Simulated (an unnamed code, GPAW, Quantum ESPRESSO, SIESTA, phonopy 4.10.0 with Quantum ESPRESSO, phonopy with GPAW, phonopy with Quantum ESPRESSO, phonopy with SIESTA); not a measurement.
## SrTa3 (Pm-3m): frozen phonons in the unit cell

Is this structure of SrTa3 (Pm-3m) stable at the zone centre, and do the programs agree?

Calculated with Quantum ESPRESSO 7.5; DFT PBEsol, scalar-relativistic, plane waves, PseudoDojo norm-conserving pseudopotentials (first level).

The structure was built from a prototype and need not be the compound's stable phase.

**1. Starting point**

The structure is cubic, space group Pm-3m (No. 221). Conventional cell: a = 4.712 Å, b = 4.712 Å, c = 4.712 Å, α = 90.00°, β = 90.00°, γ = 90.00°. Sr has 12 Ta at 3.33 Å nearest. Nearest to Ta lie 4 Sr at 3.33 Å and 8 Ta at 3.33 Å. Farther neighbours are not listed.

**2. A first look**

A cheap run with smearing and empty bands tells whether the crystal has a gap, which sets the smearing width and the k meshes later on.

This step: DFT PBEsol, scalar-relativistic, plane waves, PAW; PAW set soft_1 (unnamed code).

input.yaml reads:

```yaml
crystal:
  lattice:
    - [4.71229616, 0.0, 0.0]
    - [0.0, 4.71229616, 0.0]
    - [0.0, 0.0, 4.71229616]
  atoms:
    - { symbol: Sr, position: [0.0, 0.0, 0.0] }
    - { symbol: Ta, position: [0.0, 0.5, 0.5] }
    - { symbol: Ta, position: [0.5, 0.0, 0.5] }
    - { symbol: Ta, position: [0.5, 0.5, 0.0] }
kpoints:
  mp_grid: { grid: [4, 4, 4] }
hamiltonian:
  xc: pbesol
  pseudopotentials: { kind: paw, paw: { folder: soft_1 }, xc_functional: pbe }
scf:
  occupations: { method: gaussian, width: 0.1 }
output:
  forces: true
  stress: true
  eigenvalues: true
```

On the command line:

```bash
dft run input.yaml --threads 4 --pin off --max-ram 9216MiB --backend cpu --events-out ev --progress --plain --runs-dir out
```

Numbers of over 12 decimals in the logs are rounded to 6 here.

Log:

```text
Engine: dft, aarch64-unknown-linux-gnu
Pseudopotentials: kind: paw
Pseudopotential: Sr, paw, valence charge 10, recommended cutoff 420 eV (normal), soft_1/Sr.paw
Pseudopotential: Ta, paw, valence charge 13, recommended cutoff 420 eV (normal), soft_1/Ta.paw
Functional definition: PBEsol
  exchange = pbesol_x
  correlation = pbesol_c
Crystal: 4 atoms, lattice volume = 104.640 Å³
Basis set: ecut = 420 eV, 2103 PW (Γ), exchange–correlation on 64×64×64 points (8 copies of the dense FFT grid, shifted against one another)
Bands: 30, of which v1, the nominal top of the filled ones, is band 25 counted from 1 (24 counted from 0)
Symmetry: 48 space group operations
Space group: Pm-3m (ITA 221), of the structure as read, at distance tolerance 4.7e-5 Å
k-points: 10 of 64
Non-local potential: Sr, projectors of the file, l = 0: 3, l = 1: 2, l = 2: 2
Non-local potential: Ta, projectors of the file, l = 0: 3, l = 1: 2, l = 2: 2, l = 3: 1
[...]
Σ components = -32908.435423   (vs F -32908.435423, Δ=0.00e0)
--- Forces (eV/Å), atoms counted from 1 ---
  atom   1  Sr    -0.00000000    -0.00000000    -0.00000000
  atom   2  Ta     0.00000000     0.00000000     0.00000000
  atom   3  Ta    -0.00000000    -0.00000000     0.00000000
  atom   4  Ta    -0.00000000     0.00000000    -0.00000000
  max |Σ_I F_I| component: 3.60e-29 eV/Å
--- Stress (GPa, compression-positive) ---
      -17.162320       0.000000       0.000000
        0.000000     -17.162320       0.000000
        0.000000       0.000000     -17.162320
  P = ⅓ Tr σ = -17.1623 GPa (-171.623 kbar)
--- Band table (eV; the first three rows and the last of 10) ---
  k-point 0: bands = [... 21 lower, 10.0076, 10.0076, 12.7305, 12.7305, 12.7305, 14.1376, 14.1376, 14.1376, ... 1 higher]
  k-point 1: bands = [... 21 lower, 10.3662, 10.3662, 12.2686, 12.7203, 12.7364, 12.7364, 13.2216, 13.2216, ... 1 higher]
  k-point 2: bands = [... 21 lower, 11.3237, 11.3237, 11.4396, 11.4396, 11.6519, 12.3497, 12.7808, 12.8853, ... 1 higher]
  k-point 9: bands = [... 21 lower, 11.9520, 11.9520, 11.9520, 12.6252, 12.6252, 12.6252, 12.9191, 12.9191, ... 1 higher]
[key lines of the parts left out:]
SCF converged after 7 iterations
Free energy (F): -32908.435423 eV
Fermi energy:    11.825153 eV
```

Elapsed: 0.73 s, on 4 threads of Arm Neoverse V1, shared host; peak memory 0.36 GiB.

Worked out from the results:

| Quantity | Value |
| --- | --- |
| pressure | -17.16 GPa |
| volume per atom | 26.16 Å³ |
| gap on the k-mesh | 0 eV |

No gap opens on this mesh, so smearing is kept; the start stands at -17 GPa.

**3. The level's own cell, Quantum ESPRESSO PBEsol**

A level has its own equilibrium cell, which is sought here; levels that aren't relaxed below take the first one's cell. Plane waves with PseudoDojo NC potentials: the basis doesn't move with the atoms and converges with the cutoff.

This step: DFT PBEsol, scalar-relativistic, plane waves, PseudoDojo norm-conserving pseudopotentials (Quantum ESPRESSO 7.5).

relax.py reads:

```python
import os
import numpy as np
from ase.io import read, write
from ase.calculators.espresso import Espresso, EspressoProfile
from ase.constraints import FixSymmetry
from ase.optimize import BFGS
from ase.filters import FrechetCellFilter

def calculator(label):
    return Espresso(profile=EspressoProfile(command='mpirun -n 4 pw.x -nk 4', pseudo_dir=os.path.abspath('pseudo')), directory=label,
                    pseudopotentials={'Sr': 'Sr.upf', 'Ta': 'Ta.upf'}, kpts=(10, 10, 10),
                    input_data=dict(ecutwfc=71.0, ecutrho=284.0, occupations='smearing', smearing='fd', degauss=0.00735, conv_thr=1e-10,
                                    mixing_beta=0.7, electron_maxstep=200, tprnfor=True, tstress=True, disk_io='none'))

atoms = read('POSCAR')
atoms.set_constraint(FixSymmetry(atoms, symprec=1e-3))
atoms.calc = calculator('relax')
opt = BFGS(FrechetCellFilter(atoms), trajectory='relax.traj')
if not opt.run(fmax=0.002, steps=80):
    raise RuntimeError('relaxation not converged')
print('cell', atoms.cell.cellpar().round(4), 'volume per atom', round(atoms.get_volume() / len(atoms), 4))
```

POSCAR reads:

```
Sr Ta
 1.0000000000000000
     4.7122961600000002    0.0000000000000000    0.0000000000000000
     0.0000000000000000    4.7122961600000002    0.0000000000000000
     0.0000000000000000    0.0000000000000000    4.7122961600000002
 Sr  Ta 
   1   3
Direct
  0.0000000000000000  0.0000000000000000  0.0000000000000000
  0.0000000000000000  0.5000000000000000  0.5000000000000000
  0.5000000000000000  0.0000000000000000  0.5000000000000000
  0.5000000000000000  0.5000000000000000  0.0000000000000000
```

On the command line:

```bash
python relax.py
```

Log:

```text
[clock times left out]
Step          Energy          fmax
BFGS:    0    -6237.581095        2.734540
BFGS:    1    -6237.885053        2.452349
BFGS:    2    -6238.856322        0.699925
BFGS:    3    -6238.923547        0.151272
BFGS:    4    -6238.926674        0.006555
BFGS:    5    -6238.926678        0.000000
cell [ 4.366  4.366  4.366 90.    90.    90.   ] volume per atom 20.8057
```

Hardware: 4 MPI ranks.

The steps of the relaxation:

| step | energy less that of the first step (eV) | volume (Å³) |
| --- | --- | --- |
| 1 | 0.0000 | 104.64 |
| 2 | -0.3040 | 101.62 |
| 3 | -1.2752 | 87.46 |
| 4 | -1.3425 | 82.38 |
| 5 | -1.3456 | 83.26 |
| 6 | -1.3456 | 83.22 |

| conventional cell, symmetrised | before | after | change |
| --- | --- | --- | --- |
| a (Å) | 4.712 | 4.366 | -7.3 % |
| b (Å) | 4.712 | 4.366 | -7.3 % |
| c (Å) | 4.712 | 4.366 | -7.3 % |
| volume (Å³/atom) | 26.16 | 20.81 | -20.5 % |

The relaxed structure:

```
CELL_PARAMETERS angstrom
4.36597 0.00000 0.00000
0.00000 4.36597 0.00000
0.00000 0.00000 4.36597
ATOMIC_POSITIONS crystal
Sr 0.00000 0.00000 0.00000
Ta 0.00000 0.50000 0.50000
Ta 0.50000 0.00000 0.50000
Ta 0.50000 0.50000 0.00000
```

Worked out from the results:

* volume per atom: 20.81 Å³

The cutoff is raised for this step, since the stress converges more slowly than the forces and a low one would shrink the cell.

**4. Displaced cells, Quantum ESPRESSO PBEsol (own cell)**

At the zone centre all cells move alike, so single atoms of the unit cell are moved, by 0.02 Å along the few directions that symmetry leaves unlike.

forces.py reads:

```python
import os
import numpy as np
from ase.io import read, write
from ase.calculators.espresso import Espresso, EspressoProfile
from glob import glob

def calculator(label):
    return Espresso(profile=EspressoProfile(command='mpirun -n 4 pw.x -nk 4', pseudo_dir=os.path.abspath('pseudo')), directory=label,
                    pseudopotentials={'Sr': 'Sr.upf', 'Ta': 'Ta.upf'}, kpts=(10, 10, 10),
                    input_data=dict(ecutwfc=56.0, ecutrho=224.0, occupations='smearing', smearing='fd', degauss=0.00735, conv_thr=1e-10,
                                    mixing_beta=0.7, electron_maxstep=200, tprnfor=True, tstress=False, disk_io='none'))

forces = []
for name in sorted(glob('POSCAR-*')):
    atoms = read(name, format='vasp')
    atoms.calc = calculator(name.replace('POSCAR', 'disp'))
    forces.append(atoms.get_forces())
    print(name, 'energy', round(atoms.get_potential_energy(), 6), 'eV  largest force', round(float(abs(forces[-1]).max()), 5), 'eV/A', flush=True)
np.save('forces.npy', np.array(forces))
```

POSCAR reads:

```
Sr Ta
 1.0000000000000000
     4.3659705999999980    0.0000000000000000    0.0000000000000000
     0.0000000000000000    4.3659705999999980    0.0000000000000000
     0.0000000000000000    0.0000000000000000    4.3659705999999980
 Sr  Ta 
   1   3
Direct
  0.0000000000000000  0.0000000000000000  0.0000000000000000
  0.0000000000000000  0.5000000000000000  0.5000000000000000
  0.5000000000000000  0.0000000000000000  0.5000000000000000
  0.5000000000000000  0.5000000000000000  0.0000000000000000
```

displace.py reads:

```python
import phonopy
from phonopy.interface.calculator import read_crystal_structure, write_supercells_with_displacements

cell, info = read_crystal_structure('POSCAR', interface_mode='vasp')
ph = phonopy.Phonopy(cell, supercell_matrix=[1, 1, 1], primitive_matrix='P')
ph.generate_displacements(distance=0.02)
write_supercells_with_displacements('vasp', ph.supercell, ph.supercells_with_displacements)
ph.save('phonopy_disp.yaml')
print(len(ph.supercells_with_displacements), 'displaced supercells of', len(ph.supercell), 'atoms')
```

On the command line:

```bash
python displace.py
python forces.py
```

Log:

```text
POSCAR-001 energy -6238.914206 eV  largest force 0.16736 eV/A
POSCAR-002 energy -6238.915576 eV  largest force 0.07133 eV/A
```

The largest force components lie between 0.071 and 0.17 eV/Å.

**5. From forces to phonons, Quantum ESPRESSO PBEsol (own cell)**

Forces over shifts give the constants, symmetry fills in the rest, and the drift of the forces is removed so that the acoustic modes vanish at Γ.

phonons.py reads:

```python
import numpy as np
import phonopy

ph = phonopy.load('phonopy_disp.yaml', produce_fc=False, is_nac=False)
f = np.load('forces.npy')
ph.forces = f - f.mean(axis=1, keepdims=True)
ph.produce_force_constants()
ph.symmetrize_force_constants()
ph.run_qpoints([[0, 0, 0]])
print('THz', np.round(ph.qpoints.frequencies[0], 3))
ph.set_irreps([0, 0, 0], degeneracy_tolerance=0.05)
ph.show_irreps()
```

On the command line:

```bash
python phonons.py
```

Log:

```text
THz [-1.858 -1.858 -1.858 -0.     0.     0.     2.398  2.398  2.398  5.61
  5.61   5.61 ]

-------------------------------
  Irreducible representations
-------------------------------
q-point: [0. 0. 0.]
Point group: m-3m
Point group at q-point: m-3m

Original rotation matrices:

     1         2         3         4         5         6
 --------  --------  --------  --------  --------  --------
  1  0  0  -1  0  0   0 -1  0   0  1  0  -1  0  0   1  0  0
  0  1  0   0 -1  0   1  0  0  -1  0  0   0 -1  0   0  1  0
  0  0  1   0  0 -1   0  0  1   0  0 -1   0  0  1   0  0 -1

     7         8         9        10        11        12
 --------  --------  --------  --------  --------  --------
  0  1  0   0 -1  0   1  0  0  -1  0  0   0 -1  0   0  1  0
 -1  0  0   1  0  0   0 -1  0   0  1  0  -1  0  0   1  0  0
  0  0  1   0  0 -1   0  0 -1   0  0  1   0  0 -1   0  0  1

    13        14        15        16        17        18
 --------  --------  --------  --------  --------  --------
 -1  0  0   1  0  0   0  1  0   0 -1  0   0  0  1   0  0 -1
  0  1  0   0 -1  0   1  0  0  -1  0  0   1  0  0  -1  0  0
  0  0 -1   0  0  1   0  0 -1   0  0  1   0  1  0   0 -1  0

    19        20        21        22        23        24
 --------  --------  --------  --------  --------  --------
  0  0  1   0  0 -1   0  0  1   0  0 -1   0  0  1   0  0 -1
  0 -1  0   0  1  0  -1  0  0   1  0  0   0  1  0   0 -1  0
  1  0  0  -1  0  0   0 -1  0   0  1  0  -1  0  0   1  0  0

    25        26        27        28        29        30
 --------  --------  --------  --------  --------  --------
  0  0 -1   0  0  1   0  0 -1   0  0  1   0  0 -1   0  0  1
  1  0  0  -1  0  0   0 -1  0   0  1  0  -1  0  0   1  0  0
  0 -1  0   0  1  0  -1  0  0   1  0  0   0  1  0   0 -1  0

    31        32        33        34        35        36
 --------  --------  --------  --------  --------  --------
  0  0 -1   0  0  1   0  1  0   0 -1  0   1  0  0  -1  0  0
[...]
37        38        39        40        41        42
 --------  --------  --------  --------  --------  --------
[...]
43        44        45        46        47        48
 --------  --------  --------  --------  --------  --------
[...]
Transformation matrix:

 1.000  0.000  0.000
 0.000  1.000  0.000
 0.000  0.000  1.000

Rotation matrices after transformation matrix:

     E         i        C4        S4       C4^2       sgh
 --------  --------  --------  --------  --------  --------
[...]
C4        S4       C4^2       sgh       C2        sgd
 --------  --------  --------  --------  --------  --------
[...]
C4^2       sgh       C2        sgd       C3        S6
 --------  --------  --------  --------  --------  --------
[...]
C2        sgd       C3        S6        C4        S4
 --------  --------  --------  --------  --------  --------
[...]
C3        S6        C2        sgd       C3        S6
 --------  --------  --------  --------  --------  --------
[...]
C4        S4        C3        S6        C4        S4
 --------  --------  --------  --------  --------  --------
[...]
0  1  0   0 -1  0   0  0  1   0  0 -1   0  0  1   0  0 -1
  1  0  0  -1  0  0   1  0  0  -1  0  0   0 -1  0   0  1  0

    C3        S6        C2        sgd       C3        S6
 --------  --------  --------  --------  --------  --------
  0 -1  0   0  1  0  -1  0  0   1  0  0   0 -1  0   0  1  0
  0  0  1   0  0 -1   0  0  1   0  0 -1   0  0 -1   0  0  1
 -1  0  0   1  0  0   0  1  0   0 -1  0   1  0  0  -1  0  0

    C2        sgd       C3        S6        C4        S4
 --------  --------  --------  --------  --------  --------
 -1  0  0   1  0  0   0  1  0   0 -1  0   1  0  0  -1  0  0
  0  0 -1   0  0  1   0  0 -1   0  0  1   0  0 -1   0  0  1
  0 -1  0   0  1  0  -1  0  0   1  0  0   0  1  0   0 -1  0

Character table:

  1 (  -1.858): T1u
    ( 3,   0.0) ( 3, 180.0) ( 1,   0.0) ( 1, 180.0) ( 1, 180.0) ( 1,   0.0)
    ( 1,   0.0) ( 1, 180.0) ( 1, 180.0) ( 1,   0.0) ( 1, 180.0) ( 1,   0.0)
    ( 1, 180.0) ( 1,   0.0) ( 1, 180.0) ( 1,   0.0) ( 0,   0.0) ( 0,   0.0)
    ( 1, 180.0) ( 1,   0.0) ( 0,   0.0) ( 0,   0.0) ( 1,   0.0) ( 1, 180.0)
    ( 0,   0.0) ( 0,   0.0) ( 1, 180.0) ( 1,   0.0) ( 0,   0.0) ( 0,   0.0)
    ( 1,   0.0) ( 1, 180.0) ( 0,   0.0) ( 0,   0.0) ( 1,   0.0) ( 1, 180.0)
    ( 0,   0.0) ( 0,   0.0) ( 1, 180.0) ( 1,   0.0) ( 0,   0.0) ( 0,   0.0)
    ( 1, 180.0) ( 1,   0.0) ( 0,   0.0) ( 0,   0.0) ( 1,   0.0) ( 1, 180.0)

  4 (  -0.000): T1u
    ( 3,   0.0) ( 3, 180.0) ( 1,   0.0) ( 1, 180.0) ( 1, 180.0) ( 1,   0.0)
    ( 1,   0.0) ( 1, 180.0) ( 1, 180.0) ( 1,   0.0) ( 1, 180.0) ( 1,   0.0)
    ( 1, 180.0) ( 1,   0.0) ( 1, 180.0) ( 1,   0.0) ( 0,   0.0) ( 0,   0.0)
    ( 1, 180.0) ( 1,   0.0) ( 0,   0.0) ( 0,   0.0) ( 1,   0.0) ( 1, 180.0)
    ( 0,   0.0) ( 0,   0.0) ( 1, 180.0) ( 1,   0.0) ( 0,   0.0) ( 0,   0.0)
    ( 1,   0.0) ( 1, 180.0) ( 0,   0.0) ( 0,   0.0) ( 1,   0.0) ( 1, 180.0)
    ( 0,   0.0) ( 0,   0.0) ( 1, 180.0) ( 1,   0.0) ( 0,   0.0) ( 0,   0.0)
    ( 1, 180.0) ( 1,   0.0) ( 0,   0.0) ( 0,   0.0) ( 1,   0.0) ( 1, 180.0)

  7 (   2.398): T2u
[...]
10 (   5.610): T1u
    ( 3,   0.0) ( 3, 180.0) ( 1,   0.0) ( 1, 180.0) ( 1, 180.0) ( 1,   0.0)
    ( 1,   0.0) ( 1, 180.0) ( 1, 180.0) ( 1,   0.0) ( 1, 180.0) ( 1,   0.0)
    ( 1, 180.0) ( 1,   0.0) ( 1, 180.0) ( 1,   0.0) ( 0,   0.0) ( 0,   0.0)
    ( 1, 180.0) ( 1,   0.0) ( 0,   0.0) ( 0,   0.0) ( 1,   0.0) ( 1, 180.0)
    ( 0,   0.0) ( 0,   0.0) ( 1, 180.0) ( 1,   0.0) ( 0,   0.0) ( 0,   0.0)
    ( 1,   0.0) ( 1, 180.0) ( 0,   0.0) ( 0,   0.0) ( 1,   0.0) ( 1, 180.0)
    ( 0,   0.0) ( 0,   0.0) ( 1, 180.0) ( 1,   0.0) ( 0,   0.0) ( 0,   0.0)
    ( 1, 180.0) ( 1,   0.0) ( 0,   0.0) ( 0,   0.0) ( 1,   0.0) ( 1, 180.0)
```

Numbers from this step:

- highest optical zone-centre mode (no LO-TO term): 187.1 cm⁻¹
- lowest optical zone-centre mode: -61.98 cm⁻¹

No LO-TO term; unit eigenvectors of the mass-weighted matrix. The modes at Γ (shares of kinetic energy by element, %) (negative means imaginary):

| mode | frequency (cm⁻¹) | symmetry | Sr % | Ta % |
| --- | --- | --- | --- | --- |
| 1 | -62.0 | T1u | 11 | 89 |
| 2 | -62.0 | T1u | 11 | 89 |
| 3 | -62.0 | T1u | 11 | 89 |
| 4 | 0.0 | T1u | 14 | 86 |
| 5 | 0.0 | T1u | 14 | 86 |
| 6 | 0.0 | T1u | 14 | 86 |
| 7 | 80.0 | T2u | 0 | 100 |
| 8 | 80.0 | T2u | 0 | 100 |
| 9 | 80.0 | T2u | 0 | 100 |
| 10 | 187.1 | T1u | 75 | 25 |
| 11 | 187.1 | T1u | 75 | 25 |
| 12 | 187.1 | T1u | 75 | 25 |

Displacements in mode 2 (-62.0 cm⁻¹), the largest set to 1:
```
Sr1  0.08 -0.11 -0.56
Ta2 -0.14 -0.07 -0.36
Ta3  0.05  0.20 -0.36
Ta4  0.05 -0.07  1.00
```

Displacements in mode 9 (80.0 cm⁻¹), the largest set to 1:
```
Sr1  0.00  0.00  0.00
Ta2  0.00  0.05 -0.28
Ta3  1.00  0.00  0.28
Ta4 -1.00 -0.05  0.00
```

The lowest optical mode at Γ is imaginary, 62i cm⁻¹.

**6. The level's own cell, GPAW LDA**

A level has its own equilibrium cell, which is sought here; levels that aren't relaxed below take the first one's cell. Plane waves don't move with the atoms and converge with the cutoff; the PAW setups add fixed atomic parts.

This step: DFT LDA, scalar-relativistic, plane waves, GPAW PAW setups (GPAW 26.7.0).

relax.py reads:

```python
import os
import numpy as np
from ase.io import read, write
from gpaw import GPAW, PW, FermiDirac
from ase.constraints import FixSymmetry
from ase.optimize import BFGS
from ase.filters import FrechetCellFilter

def calculator(label):
    return GPAW(mode=PW(650), xc='LDA', kpts={'size': (10, 10, 10), 'gamma': True}, occupations=FermiDirac(0.1),
                convergence={'forces': 1e-4, 'density': 1e-7}, maxiter=200, txt=label + '.txt')

atoms = read('POSCAR')
atoms.set_constraint(FixSymmetry(atoms, symprec=1e-3))
atoms.calc = calculator('relax')
opt = BFGS(FrechetCellFilter(atoms), trajectory='relax.traj')
if not opt.run(fmax=0.002, steps=80):
    raise RuntimeError('relaxation not converged')
print('cell', atoms.cell.cellpar().round(4), 'volume per atom', round(atoms.get_volume() / len(atoms), 4))
```

POSCAR is that of step 4.

On the command line:

```bash
mpirun -n 4 gpaw python relax.py
```

Log:

```text
[clock times left out]
Step          Energy          fmax
BFGS:    0      -30.181273        0.405238
BFGS:    1      -30.187727        0.342363
BFGS:    2      -30.203415        0.008756
BFGS:    3      -30.203427        0.000183
cell [ 4.3263  4.3263  4.3263 90.     90.     90.    ] volume per atom 20.2435
cell [ 4.3263  4.3263  4.3263 90.     90.     90.    ] volume per atom 20.2435
cell [ 4.3263  4.3263  4.3263 90.     90.     90.    ] volume per atom 20.2435
cell [ 4.3263  4.3263  4.3263 90.     90.     90.    ] volume per atom 20.2435
```

Relaxation path:

| step | energy less that of the first step (eV) | volume (Å³) |
| --- | --- | --- |
| 1 | 0.0000 | 83.22 |
| 2 | -0.0065 | 82.86 |
| 3 | -0.0221 | 80.93 |
| 4 | -0.0222 | 80.97 |

| conventional cell, symmetrised | before | after | change |
| --- | --- | --- | --- |
| a (Å) | 4.366 | 4.326 | -0.9 % |
| b (Å) | 4.366 | 4.326 | -0.9 % |
| c (Å) | 4.366 | 4.326 | -0.9 % |
| volume (Å³/atom) | 20.81 | 20.24 | -2.7 % |

The relaxed structure:

```
CELL_PARAMETERS angstrom
4.32629 0.00000 0.00000
0.00000 4.32629 0.00000
0.00000 0.00000 4.32629
ATOMIC_POSITIONS crystal
Sr 0.00000 0.00000 0.00000
Ta 0.00000 0.50000 0.50000
Ta 0.50000 0.00000 0.50000
Ta 0.50000 0.50000 0.00000
```

Worked out from the results:

| Quantity | Value |
| --- | --- |
| volume per atom | 20.24 Å³ |

Its volume is 2.7 % below that of the first level. The cutoff is raised for this step, since the stress converges more slowly than the forces and a low one would shrink the cell.

(Part 1 of 2 ends here.)

[Host names and launcher messages were left out of these logs when they were recorded.]

[Logs are printed without paths, hosts, clocks, repeated set-up lines and the standing remarks that a program may print on its own settings, such as how far it seeks lower states.]

[Hosts, paths, dates, database ids (printed as entryN), source tags and the programs' standing remarks are cut or masked in the printed files.]
